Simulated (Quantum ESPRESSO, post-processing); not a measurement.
# SrTiO3, cubic perovskite type, strained in the (001) plane: a series in biaxial strain in the plane, part 8 of 8

Wanted: a table for SrTiO3, cubic perovskite type, strained in the (001) plane against biaxial strain in the plane, and what can be fitted to it.

Quantum ESPRESSO 7.5; plane-wave DFT, PBE, GBRV ultrasoft pseudopotentials.

So far. Step 12 (Variable-cell relaxation, 4 %):  The last row is no step: it is a fresh SCF in the final cell with a new plane-wave basis, +2 meV from the row before.

## 13. Self-consistent run, 4 %

Input file m8.scf.in:

```
&control
  prefix = 'm8.scf'
  outdir = './out'
  pseudo_dir = './pseudo'
  calculation = 'scf'
  tprnfor = .true.
/
&system
  ibrav = 0
  nat = 5
  ntyp = 3
  ecutwfc = 40
  ecutrho = 200
  occupations = 'fixed'
  nbnd = 24
/
&electrons
  conv_thr = 1e-09
  mixing_beta = 0.6
  electron_maxstep = 120
/
ATOMIC_SPECIES
  Sr  87.6200  sr_pbe_v1.uspp.F.UPF
  O   15.9990  o_pbe_v1.2.uspp.F.UPF
  Ti  47.8670  ti_pbe_v1.4.uspp.F.UPF
CELL_PARAMETERS angstrom
  4.09429661700000 0.00000000000000 0.00000000000000
  0.00000000000000 4.09429661700000 0.00000000000000
  0.00000000000000 0.00000000000000 3.85164645500000
ATOMIC_POSITIONS crystal
  Sr  0.000000000000 0.000000000000 0.000000000000
  O   0.500000000000 0.500000000000 0.000000000000
  Ti  0.500000000000 0.500000000000 0.500000000000
  O   0.500000000000 0.000000000000 0.500000000000
  O   0.000000000000 0.500000000000 0.500000000000
K_POINTS automatic
  6 6 6 0 0 0
```

The run is started by

```sh
$ OMP_NUM_THREADS=1 mpirun -n 4 pw.x -nk 4 -in m8.scf.in > m8.scf.out
```

The log of the run:

```text
[banner, memory and clock lines left out]
Program PWSCF v.7.5 starts
[...]
Message from routine setup:
[...]
number of electrons       =        40.00
     number of Kohn-Sham states=           24
     kinetic-energy cutoff     =      40.0000  Ry
     charge density cutoff     =     200.0000  Ry
[...]
number of k points=    40
[...]
Dense  grid:    20797 G-vectors     FFT dimensions: (  36,  36,  36)
[...]
negative rho (up, down):  6.496E-02 0.000E+00
     Starting wfcs are   35 randomized atomic wfcs
[...]
negative rho (up, down):  6.376E-02 0.000E+00
[...]
estimated scf accuracy    <       0.98095264 Ry
[...]
negative rho (up, down):  6.357E-02 0.000E+00
[...]
estimated scf accuracy    <       8.22010670 Ry
[...]
negative rho (up, down):  6.472E-02 0.000E+00
[...]
estimated scf accuracy    <       0.23667671 Ry
[...]
negative rho (up, down):  6.554E-02 0.000E+00
[...]
estimated scf accuracy    <       0.08608177 Ry
[...]
negative rho (up, down):  6.574E-02 0.000E+00
[...]
estimated scf accuracy    <       0.00437722 Ry
[...]
negative rho (up, down):  6.575E-02 0.000E+00
[...]
estimated scf accuracy    <       0.00009796 Ry
[...]
negative rho (up, down):  6.573E-02 0.000E+00
[...]
estimated scf accuracy    <       0.00013837 Ry
[...]
negative rho (up, down):  6.573E-02 0.000E+00
[...]
estimated scf accuracy    <       0.00000378 Ry
[...]
negative rho (up, down):  6.574E-02 0.000E+00
[...]
estimated scf accuracy    <       0.00000189 Ry
[...]
negative rho (up, down):  6.573E-02 0.000E+00
[...]
estimated scf accuracy    <       0.00000002 Ry
[...]
negative rho (up, down):  6.573E-02 0.000E+00
[...]
estimated scf accuracy    <          8.0E-09 Ry
[...]
negative rho (up, down):  6.573E-02 0.000E+00
[...]
highest occupied, lowest unoccupied level (ev):     8.9769   10.6351
!    total energy              =    -287.00031677 Ry
     estimated scf accuracy    <          4.2E-11 Ry
[...]
one-electron contribution =     -85.41323617 Ry
     hartree contribution      =      63.34803977 Ry
     xc contribution           =     -58.25480291 Ry
     ewald contribution        =    -206.68031746 Ry
     convergence has been achieved in  12 iterations
     negative rho (up, down):  6.573E-02 0.000E+00
[...]
Total force =     0.000000     Total SCF correction =     0.000000
[...]
```

The job ended after 9.6 s (4 MPI ranks of Intel Xeon at 2.70GHz, shared host; peak memory 0.34 GiB).

Numbers from this step:

```
free energy                          : -3904.8382 eV
valence top, on the run's zero       : 8.977 eV
conduction bottom, on the run's zero : 10.64 eV
gap by band count                    : 1.658 eV
```

## 14. Complex band structure, 4 %

Input file m8.cbs.in:

```
&inputcond
  outdir = './out'
  prefixl = 'm8.scf'
  band_file = 'm8.cbs'
  ikind = 0
  ewind = 4.0
  epsproj = 1e-05
  nz1 = 7
  energy0 = 4.5
  denergy = -0.1
/
3
  0.00000000 0.00000000 1.00000000
  0.50000000 0.00000000 1.00000000
  0.50000000 0.50000000 1.00000000
56
```

The run is started by

```sh
$ OMP_NUM_THREADS=1 mpirun -n 4 pwcond.x -in m8.cbs.in > m8.cbs.out
```

The log of the run:

```text
[banner, memory and clock lines left out]
Program PWCOND v.7.5 starts
[citation notice left out]

[...]
./out/m8.scf.save/

[...]
negative rho (up, down):  6.573E-02 0.000E+00
     Reading collected, re-writing distributed wavefunctions

===== INPUT FILE containing the left lead =====

     GEOMETRY:

     lattice parameter (alat)  =       7.7371  a.u.
     the volume                =     435.7141 (a.u.)^3
     the cross section         =      59.8627 (a.u.)^2
     l of the unit cell        =       0.9407 (alat)
[...]
Right moving states:
   k1(2pi/a)   k2(2pi/a)   E-Ef (eV)
   0.1851630  -0.0000000  -0.9000000
   0.1851630  -0.0000000  -0.9000000
 Left moving states:
   k1(2pi/a)   k2(2pi/a)   E-Ef (eV)
  -0.1851629  -0.0000000  -0.9000000
  -0.1851629  -0.0000000  -0.9000000

---  E-Ef =   -1.0000000  k =    0.5000000   0.5000000
---  ie =         56  ik =          3
 Nchannels of the left tip =            2
 Right moving states:
   k1(2pi/a)   k2(2pi/a)   E-Ef (eV)
   0.1658962  -0.0000000  -1.0000000
   0.1658962  -0.0000000  -1.0000000
 Left moving states:
   k1(2pi/a)   k2(2pi/a)   E-Ef (eV)
  -0.1658961  -0.0000000  -1.0000000
  -0.1658961  -0.0000000  -1.0000000

[...]
```

The job ended after 3 min (4 MPI ranks; peak memory 0.32 GiB).

K across = (0, 0) in the cell's reciprocal vectors; values within 0.0025 1/Å of each other count once, columns are sorted by size at each energy, a dash where no further value was kept. Im kz of the slowest decaying states against energy, zero at the highest filled level of the SCF mesh:

| energy (eV) | decay 1 (Å⁻¹) | decay 2 (Å⁻¹) | decay 3 (Å⁻¹) |
| --- | --- | --- | --- |
| -1.00 | 0.135 | 0.423 | 0.511 |
| -0.80 | 0.165 | 0.198 | 0.224 |
| -0.60 | 0.264 | 0.304 | 0.456 |
| -0.40 | 0.04 | 0.323 | 0.406 |
| -0.20 | 0.114 | 0.196 | 0.366 |
| -0.10 | 0.141 | 0.219 | 0.383 |
| 0.00 | 0.161 | 0.233 | 0.398 |
| 0.10 | 0.178 | 0.243 | 0.411 |
| 0.30 | 0.204 | 0.253 | 0.433 |
| 0.50 | 0.224 | 0.254 | 0.451 |
| 0.70 | 0.239 | 0.249 | 0.465 |
| 0.90 | 0.237 | 0.251 | 0.476 |
| 1.10 | 0.219 | 0.26 | 0.484 |
| 1.30 | 0.191 | 0.267 | 0.49 |
| 1.50 | 0.149 | 0.271 | 0.46 |
| 1.70 | 0.072 | 0.274 | 0.496 |
| 1.80 | 0.274 | 0.497 | 0.64 |
| 2.00 | 0.273 | 0.422 | 0.493 |
| 2.20 | 0.271 | 0.486 | 0.494 |
| 2.40 | 0.266 | 0.477 | 0.491 |
| 2.60 | 0.259 | 0.468 | 0.486 |
| 2.80 | 0.249 | 0.456 | 0.48 |
| 3.00 | 0.235 | 0.443 | 0.472 |
| 3.20 | 0.218 | 0.428 | 0.463 |
| 3.40 | 0.195 | 0.412 | 0.452 |
| 3.60 | 0.162 | 0.393 | 0.439 |
| 3.70 | 0.14 | 0.383 | 0.432 |
| 3.90 | 0.068 | 0.151 | 0.361 |
| 4.10 | 0.229 | 0.335 | 0.387 |
| 4.30 | 0.283 | 0.304 | 0.357 |
| 4.50 | 0.267 | 0.325 | 0.354 |

## 15. The series side by side

The series in one table, energies over the lowest:

| biaxial strain in the plane | energy (eV) | gap on the mesh (eV) | peak of the slowest decay at Γ (1/Å) | energy of that peak over the valence top (eV) | peak of the slowest decay at (1/2, 0) (1/Å) | peak of the slowest decay at (1/2, 1/2) (1/Å) |
| --- | --- | --- | --- | --- | --- | --- |
| -4 % | 0.2515 | 1.797 | 0.25 | 1 | 0.296 | 0.347 |
| -3 % | 0.1375 | 1.811 | 0.25 | 1 | 0.294 | 0.344 |
| -2 % | 0.0599 | 1.823 | 0.25 | 1 | 0.291 | 0.342 |
| -1 % | 0.0151 | 1.832 | 0.248 | 1 | 0.288 | 0.34 |
| 0 % | 0.0000 | 1.84 | 0.246 | 1 | 0.285 | 0.338 |
| 1 % | 0.0115 | 1.786 | 0.247 | 0.9 | 0.283 | 0.336 |
| 2 % | 0.0473 | 1.738 | 0.244 | 0.9 | 0.28 | 0.334 |
| 3 % | 0.1055 | 1.696 | 0.245 | 0.8 | 0.275 | 0.332 |
| 4 % | 0.1836 | 1.658 | 0.244 | 0.8 | 0.272 | 0.33 |

## 16. The arithmetic

Within ±2 % E = 134.2 eV × ε². With E = V M ε² for equal strain along both axes, M = 134.2/61.02 Å³ × 160.2 = 353 GPa.

## 17. Summary of results

| Item | Value |
| --- | --- |
| gap on the mesh, at -4 % and at 4 % | 1.80, 1.66 eV |
| peak of the slowest decay at Γ, at -4 % and at 4 % | 0.25, 0.24 1/Å |
| energy of that peak over the valence top, at -4 % and at 4 % | 1.00, 0.80 eV |
| peak of the slowest decay at (1/2, 0), at -4 % and at 4 % | 0.30, 0.27 1/Å |
| biaxial modulus, with c free | 353 GPa |

The series holds 9 members (PBE, GBRV ultrasoft). From -4 % to 4 % the gap on the mesh goes from 1.80 to 1.66 eV by way of 1.84 at 0 %. Strain of either sign splits the degenerate band edges, which is one way to get a peak at zero. From -4 % to 4 % the peak of the slowest decay at Γ goes from 0.25 to 0.24 1/Å, not quite steadily. From -4 % to 4 % the energy of that peak over the valence top falls from 1.00 to 0.80 eV. From -4 % to 4 % the peak of the slowest decay at (1/2, 0) falls from 0.30 to 0.27 1/Å. Atoms keep their symmetric sites, so polar or tilted distortions are left out; semilocal gaps and decay constants are too small; no spin-orbit coupling; three points across.

[Logs are printed without paths, hosts, clocks, repeated set-up lines and the standing remarks that a program may print on its own settings, such as how far it seeks lower states.]

[Hosts, paths, dates, database ids (printed as entryN), source tags and the programs' standing remarks are cut or masked in the printed files.]

[Maps of the electrostatic potential energy from the unnamed code leave out the sawtooth potential of an applied field or a dipole correction, so their vacuum need not be flat; planar profiles and work functions include it.]
